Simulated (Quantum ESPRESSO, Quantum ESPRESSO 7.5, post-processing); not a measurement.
# 1T-CdCl2, 1 layer: k-mesh convergence

Which setting serves for 1T-CdCl2, 1 layer? The runs below step through one kind of setting.

Main program and level: Quantum ESPRESSO 7.5; plane-wave DFT, PBE, GBRV ultrasoft pseudopotentials.

## 1. The structure

The cell holds 3 atoms: 2 Cl and 1 Cd. Its edges and angles: a = 3.910 Å, b = 3.910 Å, c = 18.789 Å, α = 90.0°, β = 90.0°, γ = 120.0°. It derives from CdCl2. Vacuum lies along c.

## 2. Ground state: 19×19×1 points

The first run is the reference of the series.

c0.in reads:

```
&control
  prefix = 'c0'
  outdir = './out'
  pseudo_dir = './pseudo'
  calculation = 'scf'
  tprnfor = .true.
/
&system
  ibrav = 0
  nat = 3
  ntyp = 2
  ecutwfc = 40
  ecutrho = 200
  occupations = 'smearing'
  smearing = 'fd'
  degauss = 0.004
  assume_isolated = 'esm'
  esm_bc = 'bc1'
/
&electrons
  conv_thr = 1e-07
  mixing_beta = 0.4
  electron_maxstep = 120
  mixing_mode = 'local-TF'
/
ATOMIC_SPECIES
  Cl  35.4500  cl_pbe_v1.4.uspp.F.UPF
  Cd  112.4140  cd_pbe_v1.uspp.F.UPF
CELL_PARAMETERS angstrom
  3.91000000000000 0.00000000000000 0.00000000000000
  -1.95500000000000 3.38615932879715 0.00000000000000
  0.00000000000000 0.00000000000000 18.78885438199983
ATOMIC_POSITIONS crystal
  Cl  0.666666666667 0.333333333333 -0.047604136624
  Cd  0.000000000000 0.000000000000 0.000000000000
  Cl  0.333333333333 0.666666666667 0.047604136624
K_POINTS automatic
  19 19 1 0 0 0
```

On the command line:

```bash
$ OMP_NUM_THREADS=1 mpirun -n 4 pw.x -nk 4 -in c0.in > c0.out
```

Then come: self-consistent run: 14×14×1 points; self-consistent run: 10×10×1 points; self-consistent run: 7×7×1 points; SCF with pw.x: 5×5×1 points; ground state: 4×4×1 points; the series side by side. Settings of the main run: cutoff 40 Ry, smearing, fd smearing, smearing width 0.004 Ry, assume isolated esm, esm bc bc1, SCF threshold 1.00e-7 Ry, gbrv-pbe-1.5 potentials, 19×19×1 k-mesh, mpi ranks 4, pools 4, omp threads 1.

Q: Predict the cheapest step of the main series that, with all steps before it, keeps the vacuum level within 20 meV of the first.

The cheapest step of the main series that, with all steps before it, keeps the vacuum level within 20 meV of the first is 7×7×1 points: +20 meV, 84 s of CPU time against 5 min. Over the series the energy moves by up to 1.50 meV an atom and the vacuum level by up to 41 meV. The error doesn't fall steadily with the mesh.

```
vacuum level over the valence top, 19×19×1 points                                                                  : 6.788 eV
cheapest step of the main series that, with all steps before it, keeps the vacuum level within 20 meV of the first : 7×7×1 points: +20 meV, 84 s of CPU time against 5 min
setting with the largest shift of the level                                                                        : 5×5×1 points: +41 meV
```

The zero is the highest filled level on the mesh, so the level hangs on whether a mesh holds the k-point of the valence top. The times come from a shared host and are rough. Peak memory is sampled during the run and can miss the peak. The geometry is as built, not relaxed.

Measured cost of this study's runs, whether or not they are used above (Quantum ESPRESSO's pw.x, SCF, PBE, CdCl2, 3 atoms, cutoff 40 Ry), all on 4 MPI ranks of Arm Neoverse V1, shared host:

| k-mesh | wall time |
| --- | --- |
| 19×19×1 | 75 s |
| 14×14×1 | 48 s |
| 10×10×1 | 39 s |
| 7×7×1 | 21 s |
| 5×5×1 | 16 s |
| 4×4×1 | 13 s |

[Logs are printed without paths, hosts, clocks, repeated set-up lines and the standing remarks that a program may print on its own settings, such as how far it seeks lower states.]

[Hosts, paths, dates, database ids (printed as entryN), source tags and the programs' standing remarks are cut or masked in the printed files.]

[Maps of the electrostatic potential energy from the unnamed code leave out the sawtooth potential of an applied field or a dipole correction, so their vacuum need not be flat; planar profiles and work functions include it.]
